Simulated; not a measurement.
**Zn2As2Pb (built on the sites of a database entry of CaCd2As2): phonon inputs changed**

Aim: a phonon run on Zn2As2Pb (built on the sites of a database entry of CaCd2As2) at the usual settings, then tests of other inputs against it.

Method: DFT r2SCAN, scalar-relativistic, plane waves, PAW.

The structure was built from a prototype and need not be the compound's stable phase.

## Step 1: The structure

Symmetry: P-3m1, No. 164, trigonal system. The conventional cell has a = 4.202 Å, b = 4.202 Å, c = 7.241 Å, α = 90.00°, β = 90.00°, γ = 120.00°. Nearest to Pb lie 6 As at 3.11 Å. Zn has 4 As at 2.54 to 2.61 Å nearest. Nearest to As lie 4 Zn at 2.54 to 2.61 Å and 3 Pb at 3.11 Å. Farther neighbours are not listed.

## Step 2: Modes at Γ

The cell comes from relaxations at this level that are not shown. The zone centre is the only wavevector solved here; it holds the modes that light can see, as far as symmetry allows. No field response is asked, since the mesh shows no gap.

Input file input.yaml:

```yaml
crystal:
  lattice:
    - [4.2018770291, 0.0, 0.0]
    - [-2.1009385146, 3.6389322508, 0.0]
    - [0.0, 0.0, 7.2414025437]
  atoms:
    - { symbol: Pb, position: [0.0, 0.0, 0.0] }
    - { symbol: Zn, position: [0.3333333333, 0.6666666667, 0.6291360433] }
    - { symbol: Zn, position: [0.6666666667, 0.3333333333, 0.3708639567] }
    - { symbol: As, position: [0.3333333333, 0.6666666667, 0.2686316575] }
    - { symbol: As, position: [0.6666666667, 0.3333333333, 0.7313683425] }
kpoints:
  mp_grid: { grid: [12, 12, 6] }
hamiltonian:
  xc: r2scan
scf:
  occupations: { method: methfessel_paxton, width: 0.2 }
output:
  eigenvalues: true
phonons:
  method: dfpt
```

Started as:

```console
$ dft run input.yaml --threads 8 --pin off --max-ram 14336MiB --backend cpu --events-out ev --progress --plain --runs-dir out
```

Numbers of over 12 decimals in the logs are rounded to 6 here.

The log of the run:

```text
Engine: dft, aarch64-unknown-linux-gnu
Pseudopotentials: kind: paw
Pseudopotential: Pb, paw, valence charge 14, recommended cutoff 500 eV (meta_gga), Pb.paw
Pseudopotential: Zn, paw, valence charge 12, recommended cutoff 500 eV (meta_gga), Zn.paw
Pseudopotential: As, paw, valence charge 15, recommended cutoff 500 eV (meta_gga), As.paw
Functional definition: r2SCAN
  parameter k0 = 0.174
  parameter k1 = 0.065
  parameter a1 = 4.9479
  exchange = r2scan_x(k0 = k0, k1 = k1, a1 = a1)
  correlation = r2scan_c
Crystal: 5 atoms, lattice volume = 110.724 Å³
Basis set: ecut = 500 eV, 2853 PW (Γ), exchange–correlation on 160×160×270 points (125 copies of the dense FFT grid, shifted against one another)
Bands: 41, of which v1, the nominal top of the filled ones, is band 34 counted from 1 (33 counted from 0)
Symmetry: 12 space group operations
k-points: 242 of 864 (irreducible under 2 space group operations, time reversal used)
Non-local potential: Pb, projectors of the file, l = 0: 2, l = 1: 2, l = 2: 2, l = 3: 2
Non-local potential: Zn, projectors of the file, l = 0: 2, l = 1: 2, l = 2: 3, l = 3: 1
Non-local potential: As, projectors of the file, l = 0: 2, l = 1: 2, l = 2: 3, l = 3: 1
PAW form: soft (Blöchl's): semilocal exchange-correlation on the pseudo side does not see the compensation charge
PAW frozen core: Pb, regenerated for the run's functional (the file was generated under x = pbe(κ = 0.804, μ = 0.219515), c = pbe(β = 0.066725))
PAW frozen core: Zn, regenerated for the run's functional (the file was generated under x = pbe(κ = 0.804, μ = 0.219515), c = pbe(β = 0.066725))
PAW frozen core: As, regenerated for the run's functional (the file was generated under x = pbe(κ = 0.804, μ = 0.219515), c = pbe(β = 0.066725))
PAW one-centre angular grid: Pb, 590 points (default); XC on 160 Gauss nodes
PAW one-centre angular grid: Zn, 590 points (default); XC on 261 of its mesh's 2673 points in the sphere
PAW one-centre angular grid: As, 590 points (default); XC on 160 Gauss nodes
Initial density: superposition of atomic densities (neutral atoms: chi_scale 0, normalization atom), corrected by the library's trained network
Initial wavefunctions: pseudopotential atomic-orbital guess
Functional: x = r2scan, c = r2scan; τ floored in thin density (d = 2e-4 eV/Å³)
SCF iter   1: F=—  HF=-28302.367838 eV  |F-HF|=—  |Δ(HF+E_count)|=         —  Δρ=1.38e-2  dr2=1.18e-1  dr2_τ=7.65e-3  ethr=1.77e-3  ⟨swp⟩=6.8  Hψ=41313  notcnv=0
preconditioner: auto → Kerker (q_TF=auto, 2.515 Å⁻¹)  [metal: Δε(μ)=0.108 eV  Ē_g=12.759 eV  σ=0.200 eV  W_gap=0.40  n_scr=34 (ndim 8)  ℏωp=24.4 eV  f_vac=0.028  D(μ)=0.25/eV (n_scr^D=0)]
SCF iter   2: F=—  HF=-28302.360858 eV  |F-HF|=—  |Δ(HF+E_count)|=   6.98e-3  S|Δr|=    0.00e0  Δρ=3.20e-3  dr2=1.54e-2  dr2_τ=5.15e-4  ethr=1.74e-4  ⟨swp⟩=2.6  Hψ=19959  notcnv=0  defer=338
SCF iter   3: F=—  HF=-28302.358351 eV  |F-HF|=—  |Δ(HF+E_count)|=   2.51e-3  S|Δr|=    0.00e0  Δρ=3.42e-3  dr2=1.13e-2  dr2_τ=4.98e-5  ethr=2.27e-5  ⟨swp⟩=2.0  Hψ=12512  notcnv=0  defer=338
SCF iter   4: F=—  HF=-28302.356586 eV  |F-HF|=—  |Δ(HF+E_count)|=   1.76e-3  S|Δr|=    0.00e0  Δρ=7.96e-4  dr2=9.97e-4  dr2_τ=1.14e-5  ethr=1.66e-5  ⟨swp⟩=2.0  Hψ=13357  notcnv=0  defer=338
SCF iter   5: F=—  HF=-28302.356645 eV  |F-HF|=—  |Δ(HF+E_count)|=   5.92e-5  S|Δr|=    0.00e0  Δρ=4.08e-4  dr2=2.24e-4  dr2_τ=2.69e-6  ethr=1.47e-6  ⟨swp⟩=2.0  Hψ=17716  notcnv=0  defer=338
SCF iter   6: F=—  HF=-28302.356690 eV  |F-HF|=—  |Δ(HF+E_count)|=   4.52e-5  S|Δr|=    0.00e0  Δρ=1.25e-4  dr2=3.58e-5  dr2_τ=3.49e-7  ethr=3.29e-7  ⟨swp⟩=2.0  Hψ=17721  notcnv=0  defer=338
SCF iter   7: F=—  HF=-28302.356691 eV  |F-HF|=—  |Δ(HF+E_count)|=   8.69e-7  S|Δr|=    0.00e0  Δρ=4.98e-5  dr2=4.05e-6  dr2_τ=3.05e-8  ethr=5.26e-8  ⟨swp⟩=2.0  Hψ=14091  notcnv=0  defer=338
SCF iter   8: F=—  HF=-28302.356692 eV  |F-HF|=—  |Δ(HF+E_count)|=   8.60e-7  S|Δr|=    0.00e0  Δρ=1.81e-5  dr2=6.25e-7  dr2_τ=4.39e-9  ethr=5.96e-9  ⟨swp⟩=2.0  Hψ=13548  notcnv=0  defer=338
SCF iter   9: F=—  HF=-28302.356692 eV  |F-HF|=—  |Δ(HF+E_count)|=   2.13e-7  S|Δr|=    0.00e0  Δρ=4.02e-6  dr2=1.91e-8  dr2_τ=2.46e-10  ethr=9.19e-10  ⟨swp⟩=2.0  Hψ=14063  notcnv=0  defer=338
SCF iter  10: F=—  HF=-28302.356692 eV  |F-HF|=—  |Δ(HF+E_count)|=   1.44e-8  S|Δr|=    0.00e0  Δρ=1.19e-6  dr2=1.64e-9  dr2_τ=2.53e-11  ethr=2.81e-11  ⟨swp⟩=2.0  Hψ=15305  notcnv=0  defer=338
SCF iter  11: F=—  HF=-28302.356692 eV  |F-HF|=—  |Δ(HF+E_count)|=   1.34e-9  S|Δr|=    0.00e0  Δρ=2.53e-7  dr2=9.63e-11  dr2_τ=1.84e-12  ethr=2.42e-12  ⟨swp⟩=2.0  Hψ=14097  notcnv=0  defer=338
SCF iter  12: F=—  HF=-28302.356692 eV  |F-HF|=—  |Δ(HF+E_count)|=  4.73e-11  S|Δr|=    0.00e0  Δρ=1.13e-7  dr2=1.48e-11  dr2_τ=1.22e-13  ethr=1.00e-12  ⟨swp⟩=2.0  Hψ=13645  notcnv=0  defer=338
SCF iter  13: F=—  HF=-28302.356692 eV  |F-HF|=—  |Δ(HF+E_count)|=  7.28e-12  S|Δr|=    0.00e0  Δρ=1.04e-7  dr2=7.41e-12  dr2_τ=7.28e-14  ethr=1.00e-12  ⟨swp⟩=11.3  Hψ=55034  notcnv=0
SCF iter  14: F=-28302.356692 eV  HF=-28302.356692 eV  |F-HF|=0.00e0  |Δ(HF+E_count)|=    0.00e0  S|Δr|=    0.00e0  Δρ=3.68e-8  dr2=1.38e-12  dr2_τ=7.70e-15  ethr=1.00e-12  ⟨swp⟩=5.0  Hψ=39320  notcnv=0
SCF 1 converged in 14 iterations: F = -28302.356692 eV  dr2 = 1.38e-12
  greatest PAW one-centre occupation: 0.999 electrons in one spin orbital (limit 2), on the As atom at site 4 (counted from 0), in its partial waves of l = 2
DFPT response loops at Γ: preconditioner auto → Kerker (q_TF=auto, 2.515 Å⁻¹) (partly filled bands, converged f_vac=0.029); β = 1.00, the filter's whole step (`scf.mixing.beta` (0.50) is not read by the response loops under this deck's `scf.mixing.preconditioner`; to damp them name `kerker` or `kerker_dos`, under which they read `scf.mixing.beta`, and type it under 1.00, their step now; both keys bind the ground state too); Broyden in place of MSR1
SCF converged after 14 iterations
Stability not checked: this state was not tested for a lower state beside it, because cold or Methfessel-Paxton smearing, or corrected tetrahedra, fill the levels in a way that the test cannot read (fill_not_monotonic; see scf.lower_state_search)
Free energy (F): -28302.356692 eV
Harris-Foulkes:  -28302.356692 eV  (|F-HF|=0.00e0)
Internal energy: -28302.357781 eV  (E = F + TS)
E sigma→0 (E₀):  -28302.356965 eV
Entropy (-TS):   0.001089 eV (0.218 meV/atom)
Fermi energy:    9.930887 eV
Step filling:    the computed levels leave a gap of 0.0000 eV = 0.0 smearing widths at the electron count; against every level under it full and every level over it empty, smearing changes F+E_penalty+E_count by +0.194 meV and its σ→0 estimate by -0.078 meV
--- Per-component energies (eV) ---
  E_band       = -491.382576
  E_kinetic    = 754.590962
  E_local      = -8209.244638  (includes V_loc(G=0)·N_el)
  E_nonlocal   = 244.984697
  E_hartree    = 3916.794399
  E_xc         = -605.189393
  E_vxc        = -421.505434  (∫ρ·V_xc dr)
  E_paw        = -17826.156030  (= ΣΔE_a)
  E_vpaw       = -718.946274  (= ΣTr[D̂ρ^β])
  E_aug_tail   = -0.000080  (compensation charges beyond the density's cutoff)
  E_vtau       = 25.149334  (kinetic-family band-sum trace: ∫τ·v_τ [+ j·A + Jᵃ·Aᵃ] dr)
  E_ewald      = -6575.823148
  E_core_change = -2.314551  (= ΣΔE_core)
  E_smearing   = 0.001089  (= −TS)
  E_closure    = -0.000000  (closes the sum)
  Σ components = -28302.356692   (vs F -28302.356692, Δ=0.00e0)
--- Band table (eV; the first three rows and the last of 242) ---
  k-point 0: bands = [... 30 lower, 8.5358, 8.5358, 9.0942, 9.0942, 10.1633, 12.1978, 12.1978, 12.6645, ... 3 higher]
  k-point 1: bands = [... 30 lower, 8.5058, 9.0125, 9.1641, 9.1641, 10.2105, 12.0596, 12.0596, 12.0785, ... 3 higher]
  k-point 2: bands = [... 30 lower, 8.4585, 9.2992, 9.2992, 9.7749, 10.3182, 11.2809, 11.8016, 11.8016, ... 3 higher]
  k-point 241: bands = [... 30 lower, 5.6142, 7.3193, 7.3202, 8.8860, 10.6019, 10.9279, 12.0830, 14.1270, ... 3 higher]
--- Phonons (Γ-DFPT): 6 representative perturbations + reference, on 242 of 864 k-points (Σ response iterations 55) ---
  k mesh reduced under 2 symmetry operations, with k and −k counted as one. Each operation leaves every solved perturbation unchanged. A smaller set is not considered because the functional reads the kinetic-energy density
  ASR residual: 3.220e-4 → 0.000e0 eV/Å²; symmetrization residual: 1.151e-4 eV/Å²
  ASR residual per site (eV/Å²): 3.22e-4 1.16e-4 1.16e-4 2.61e-4 2.61e-4
  Γ frequencies (cm⁻¹): 0.00 0.00 0.00 40.84 40.84 65.76 65.76 80.80 106.15 149.01 164.43 164.43 173.41 186.68 186.68
  non-analytic LO–TO correction: not included (Born effective charges unavailable; polar crystals: no LO–TO splitting at Γ)
```

Elapsed: 9.6 min, on 8 threads of Arm Neoverse V1, shared host; peak memory 5.6 GiB; 75 min of CPU time.

Numbers from this step:

```
volume per atom                                         : 22.14 Å³
gap on the k-mesh                                       : 0 eV
sum-rule residual before enforcement                    : 3.22e-4 eV/Å²
point group                                             : -3m
highest optical mode at the zone centre (no LO-TO term) : 186.7 cm⁻¹
lowest optical zone-centre mode                         : 40.84 cm⁻¹
```

Patterns of degenerate modes are one choice out of their space. The modes at Γ (shares of kinetic energy by element, %):

| mode | frequency (cm⁻¹) | symmetry | Pb % | Zn % | As % |
| --- | --- | --- | --- | --- | --- |
| 1 | 0.0 | acoustic | 42 | 27 | 31 |
| 2 | 0.0 | acoustic | 42 | 27 | 31 |
| 3 | 0.0 | acoustic | 42 | 27 | 31 |
| 4 | 40.8 | Eu | 57 | 15 | 28 |
| 5 | 40.8 | Eu | 57 | 15 | 28 |
| 6 | 65.8 | Eg | 0 | 50 | 50 |
| 7 | 65.8 | Eg | 0 | 50 | 50 |
| 8 | 80.8 | A2u | 45 | 0 | 54 |
| 9 | 106.2 | A1g | 0 | 88 | 12 |
| 10 | 149.0 | A2u | 12 | 73 | 15 |
| 11 | 164.4 | Eu | 0 | 58 | 41 |
| 12 | 164.4 | Eu | 0 | 58 | 41 |
| 13 | 173.4 | A1g | 0 | 12 | 88 |
| 14 | 186.7 | Eg | 0 | 50 | 50 |
| 15 | 186.7 | Eg | 0 | 50 | 50 |

Displacements in mode 5 (40.8 cm⁻¹), the largest set to 1:
```
Pb1 -0.01  1.00  0.00
Zn2  0.00 -0.64  0.00
Zn3  0.00 -0.64  0.00
As4  0.00 -0.82  0.00
As5  0.00 -0.82  0.00
```

Displacements in mode 14 (186.7 cm⁻¹), the largest set to 1:
```
Pb1  0.00  0.00  0.00
Zn2  0.43  1.00  0.00
Zn3 -0.43 -1.00  0.00
As4  0.40  0.93  0.00
As5 -0.40 -0.93  0.00
```

Before it was imposed, the acoustic sum rule was missed by 3.2e-4 eV/Å². Small misses are needed for a sound result but don't prove that mesh and cutoff are converged. The lowest optical mode is real, 40.8 cm⁻¹.

## Step 3: Test: field response on

The change under test: field response on. The response to a static field needs a gap. Against the base run the input also has a cap on SCF iterations.

Changes to input.yaml since step 2:

```diff
@@ -17,2 +17,3 @@
   occupations: { method: methfessel_paxton, width: 0.2 }
+  max_iter: 80
 output:
@@ -21 +22,3 @@
   method: dfpt
+  dielectric: true
+  rigid_motions: translations
```

The log of the run:

```text
Engine: dft, aarch64-unknown-linux-gnu
Pseudopotentials: kind: paw
Pseudopotential: Pb, paw, valence charge 14, recommended cutoff 500 eV (meta_gga), Pb.paw
Pseudopotential: Zn, paw, valence charge 12, recommended cutoff 500 eV (meta_gga), Zn.paw
Pseudopotential: As, paw, valence charge 15, recommended cutoff 500 eV (meta_gga), As.paw
Functional definition: r2SCAN
  parameter k0 = 0.174
  parameter k1 = 0.065
  parameter a1 = 4.9479
  exchange = r2scan_x(k0 = k0, k1 = k1, a1 = a1)
  correlation = r2scan_c
Crystal: 5 atoms, lattice volume = 110.724 Å³
Basis set: ecut = 500 eV, 2853 PW (Γ), exchange–correlation on 160×160×270 points (125 copies of the dense FFT grid, shifted against one another)
Bands: 41, of which v1, the nominal top of the filled ones, is band 34 counted from 1 (33 counted from 0)
Symmetry: 12 space group operations
k-points: 242 of 864 (irreducible under 2 space group operations, time reversal used)
Non-local potential: Pb, projectors of the file, l = 0: 2, l = 1: 2, l = 2: 2, l = 3: 2
Non-local potential: Zn, projectors of the file, l = 0: 2, l = 1: 2, l = 2: 3, l = 3: 1
Non-local potential: As, projectors of the file, l = 0: 2, l = 1: 2, l = 2: 3, l = 3: 1
PAW form: soft (Blöchl's): semilocal exchange-correlation on the pseudo side does not see the compensation charge
PAW frozen core: Pb, regenerated for the run's functional (the file was generated under x = pbe(κ = 0.804, μ = 0.219515), c = pbe(β = 0.066725))
PAW frozen core: Zn, regenerated for the run's functional (the file was generated under x = pbe(κ = 0.804, μ = 0.219515), c = pbe(β = 0.066725))
PAW frozen core: As, regenerated for the run's functional (the file was generated under x = pbe(κ = 0.804, μ = 0.219515), c = pbe(β = 0.066725))
PAW one-centre angular grid: Pb, 590 points (default); XC on 160 Gauss nodes
PAW one-centre angular grid: Zn, 590 points (default); XC on 261 of its mesh's 2673 points in the sphere
PAW one-centre angular grid: As, 590 points (default); XC on 160 Gauss nodes
Initial density: superposition of atomic densities (neutral atoms: chi_scale 0, normalization atom), corrected by the library's trained network
Initial wavefunctions: pseudopotential atomic-orbital guess
Functional: x = r2scan, c = r2scan; τ floored in thin density (d = 2e-4 eV/Å³)
SCF iter   1: F=—  HF=-28302.367838 eV  |F-HF|=—  |Δ(HF+E_count)|=         —  Δρ=1.38e-2  dr2=1.18e-1  dr2_τ=7.65e-3  ethr=1.77e-3  ⟨swp⟩=6.8  Hψ=41313  notcnv=0
preconditioner: auto → Kerker (q_TF=auto, 2.515 Å⁻¹)  [metal: Δε(μ)=0.108 eV  Ē_g=12.759 eV  σ=0.200 eV  W_gap=0.40  n_scr=34 (ndim 8)  ℏωp=24.4 eV  f_vac=0.028  D(μ)=0.25/eV (n_scr^D=0)]
[...]
SCF iter   6: F=—  HF=-28302.356690 eV  |F-HF|=—  |Δ(HF+E_count)|=   4.52e-5  S|Δr|=    0.00e0  Δρ=1.25e-4  dr2=3.58e-5  dr2_τ=3.49e-7  ethr=3.29e-7  ⟨swp⟩=2.0  Hψ=17721  notcnv=0  defer=338
SCF iter   7: F=—  HF=-28302.356691 eV  |F-HF|=—  |Δ(HF+E_count)|=   8.69e-7  S|Δr|=    0.00e0  Δρ=4.98e-5  dr2=4.05e-6  dr2_τ=3.05e-8  ethr=5.26e-8  ⟨swp⟩=2.0  Hψ=14091  notcnv=0  defer=338
SCF iter   8: F=—  HF=-28302.356692 eV  |F-HF|=—  |Δ(HF+E_count)|=   8.60e-7  S|Δr|=    0.00e0  Δρ=1.81e-5  dr2=6.25e-7  dr2_τ=4.39e-9  ethr=5.96e-9  ⟨swp⟩=2.0  Hψ=13548  notcnv=0  defer=338
SCF iter   9: F=—  HF=-28302.356692 eV  |F-HF|=—  |Δ(HF+E_count)|=   2.13e-7  S|Δr|=    0.00e0  Δρ=4.02e-6  dr2=1.91e-8  dr2_τ=2.46e-10  ethr=9.19e-10  ⟨swp⟩=2.0  Hψ=14063  notcnv=0  defer=338
SCF iter  10: F=—  HF=-28302.356692 eV  |F-HF|=—  |Δ(HF+E_count)|=   1.44e-8  S|Δr|=    0.00e0  Δρ=1.19e-6  dr2=1.64e-9  dr2_τ=2.53e-11  ethr=2.81e-11  ⟨swp⟩=2.0  Hψ=15305  notcnv=0  defer=338
SCF iter  11: F=-28302.356692 eV  HF=-28302.356692 eV  |F-HF|=0.00e0  |Δ(HF+E_count)|=   1.35e-9  S|Δr|=    0.00e0  Δρ=2.52e-7  dr2=9.55e-11  dr2_τ=1.75e-12  ethr=1.00e-12  ⟨swp⟩=10.3  Hψ=68062  notcnv=0
SCF 1 converged in 11 iterations: F = -28302.356692 eV  dr2 = 9.55e-11
[...]
Step failed. What follows is not a result of the run: it is the report of the last solve that finished, which converged after 11 SCF iterations.
Free energy (F): -28302.356692 eV
Harris-Foulkes:  -28302.356692 eV  (|F-HF|=0.00e0)
Internal energy: -28302.357781 eV  (E = F + TS)
E sigma→0 (E₀):  -28302.356965 eV
Entropy (-TS):   0.001089 eV (0.218 meV/atom)
Fermi energy:    9.930888 eV
--- Per-component energies (eV) ---
  E_band       = -491.382688
  E_kinetic    = 754.590988
  E_local      = -8209.244555  (includes V_loc(G=0)·N_el)
  E_nonlocal   = 244.984586
  E_hartree    = 3916.794350
  E_xc         = -605.189412
  E_vxc        = -421.505461  (∫ρ·V_xc dr)
  E_paw        = -17826.155960  (= ΣΔE_a)
  E_vpaw       = -718.946069  (= ΣTr[D̂ρ^β])
  E_aug_tail   = -0.000080  (compensation charges beyond the density's cutoff)
  E_vtau       = 25.149335  (kinetic-family band-sum trace: ∫τ·v_τ [+ j·A + Jᵃ·Aᵃ] dr)
  E_ewald      = -6575.823148
  E_core_change = -2.314551  (= ΣΔE_core)
  E_smearing   = 0.001089  (= −TS)
  E_closure    = -0.000000  (closes the sum)
  Σ components = -28302.356692   (vs F -28302.356692, Δ=0.00e0)
--- Band table (eV; the first three rows and the last of 242) ---
  k-point 0: bands = [... 30 lower, 8.5358, 8.5358, 9.0942, 9.0942, 10.1633, 12.1978, 12.1978, 12.6645, ... 3 higher]
  k-point 1: bands = [... 30 lower, 8.5058, 9.0125, 9.1641, 9.1641, 10.2105, 12.0596, 12.0596, 12.0785, ... 3 higher]
  k-point 2: bands = [... 30 lower, 8.4585, 9.2992, 9.2992, 9.7749, 10.3182, 11.2809, 11.8016, 11.8016, ... 3 higher]
  k-point 241: bands = [... 30 lower, 5.6142, 7.3193, 7.3202, 8.8860, 10.6019, 10.9279, 12.0830, 14.1270, ... 3 higher]
End of that report.
Error: Γ-DFPT ε∞ and Z* are undefined for a ground state with partly filled bands, as here, since free carriers in a crystal screen a static homogeneous field. In a gapped crystal the cause is smearing tails, as with the default Fermi–Dirac width of 0.1 eV at gaps under some 2 eV. If the crystal has a gap, set `scf.occupations.method: fixed`, or, in a phonon run without `phonons.dynamical_quadrupoles`, leave `phonons [...]
```

The job ended after 27 s (8 threads; peak memory 1.6 GiB).

The run ended with an error after its SCF cycle had converged; no result of it is taken.

The fault put into the input: a field response asked of a metal.

[end of part 1 of 2]

[Logs are printed without paths, hosts, clocks, repeated set-up lines and the standing remarks that a program may print on its own settings, such as how far it seeks lower states.]

[Hosts, paths, dates, database ids (printed as entryN), source tags and the programs' standing remarks are cut or masked in the printed files.]
